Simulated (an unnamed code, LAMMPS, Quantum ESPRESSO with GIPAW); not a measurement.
# Ge8Ca8O24: predicting 43Ca parameters site by site

The model is a germanate glass of 40 atoms, Ge8Ca8O24, relaxed by DFT.

```
Ge Ca O
1.0
     8.30040   -0.53120    0.02616
    -0.53120    8.57193    0.50104
     0.02616    0.50104    8.31823
Ge Ca O
8 8 24
Direct
  0.07244 0.26918 0.01681
  0.69756 0.37979 0.11501
  0.85585 0.91098 0.13205
  0.19466 0.57979 0.75346
  0.53973 0.02468 0.01524
  0.91666 0.28158 0.65313
  0.85957 0.91937 0.51146
  0.22376 0.36950 0.38272
  0.24298 0.99743 0.28132
  0.89128 0.57726 0.41392
  0.36658 0.62869 0.05963
  0.85892 0.65230 0.86086
  0.49789 0.74352 0.44060
  0.24943 0.99359 0.68565
  0.59078 0.18047 0.45568
  0.48280 0.37076 0.75910
  0.01246 0.33608 0.44918
  0.72037 0.94146 0.96766
  0.72657 0.35237 0.64703
  0.90500 0.38442 0.03940
  0.41389 0.96097 0.48485
  0.06468 0.90589 0.48610
  0.42086 0.87274 0.13899
  0.81073 0.08399 0.59863
  0.75893 0.73512 0.59661
  0.59441 0.17980 0.14443
  0.02778 0.05746 0.10552
  0.75271 0.93347 0.31769
  0.03629 0.19666 0.81152
  0.00277 0.51552 0.67934
  0.34081 0.26996 0.52620
  0.28436 0.57028 0.31780
  0.38305 0.59674 0.65993
  0.23129 0.42731 0.92184
  0.68032 0.43271 0.30795
  0.21453 0.26986 0.20095
  0.16760 0.74536 0.85175
  0.44121 0.10537 0.84912
  0.90905 0.72198 0.14201
  0.61079 0.50716 0.96726
```

Atoms are numbered through the whole cell, in this order.

```tsv
atom	surroundings	mean bond (Å)
Ca9	Ca[5]	2.322
Ca10	Ca[6]	2.473
Ca11	Ca[5]	2.404
Ca12	Ca[6]	2.497
Ca13	Ca[6]	2.461
Ca14	Ca[6]	2.475
Ca15	Ca[7]	2.495
Ca16	Ca[6]	2.384
```

Q: Estimate the NMR parameters of these atoms (PBE; GIPAW shieldings, PAW field gradients).

σ_iso holds no macroscopic shape term. C_Q is for 43Ca.

```tsv
atom	σ_iso (ppm)	span (ppm)	C_Q (MHz)	η_Q
Ca9	1009	118	-5.43	0.81
Ca10	1075	66	3.23	0.83
Ca11	1043	107	4.43	0.50
Ca12	1080	100	-3.82	0.52
Ca13	1049	125	2.70	0.09
Ca14	1058	68	-3.70	0.54
Ca15	1030	151	4.97	0.77
Ca16	1038	91	3.37	0.50
```

The 43Ca shift (read from the shieldings) falls as the mean bond lengthens (correlation -0.72 over 8 atoms). Over the 5 sites of class Ca[6], σ_iso rises with the mean bond length, by 3.4 ppm for each 0.01 Å (correlation +0.84; few points, so a rough guide). A cell this small, quenched at 100 K/ps, samples local units but gives no reliable shares of them. Strain and the lack of motion tend to raise the couplings of tetrahedral and modifier sites above measured ones. The response used a single k-point, (¼, ¼, ¼). In tests on three oxide cells of about 25 atoms that left errors of 1 to 3.5 ppm on Si and Al, under 1 ppm on B, Li and H and 5 to 12 ppm on O (r.m.s., against a shifted 2×2×2 mesh); other nuclei were not tested. Spans missed by up to 10 ppm on Si and Al and by tens of ppm on O, so none are given for anions.

Source: calculation with the unnamed code and Quantum ESPRESSO with GIPAW.

Wall times in the study that this comes from, which may hold more runs than are used here (PBE, CaGeO3, 40 atoms), on shared hosts:

| program | run | k-mesh | cutoff | hardware | wall time |
| --- | --- | --- | --- | --- | --- |
| unnamed code | SCF and fields at the nuclei | 2×2×2 | 420 eV | 4 threads of Arm Neoverse V2 | 31 s |

Each time is that of one step. Some steps read the files of earlier runs, which need not all be listed here.

[Logs are printed without paths, hosts, clocks, repeated set-up lines and the standing remarks that a program may print on its own settings, such as how far it seeks lower states.]

[Hosts, paths, dates, database ids (printed as entryN), source tags and the programs' standing remarks are cut or masked in the printed files.]

[Where a shifted k mesh is named, it is that of the shielding runs; field gradients and relaxations by the unnamed code can have run on the unshifted mesh.]

[This study's Quantum ESPRESSO runs used a patched development version (8.0dev).]
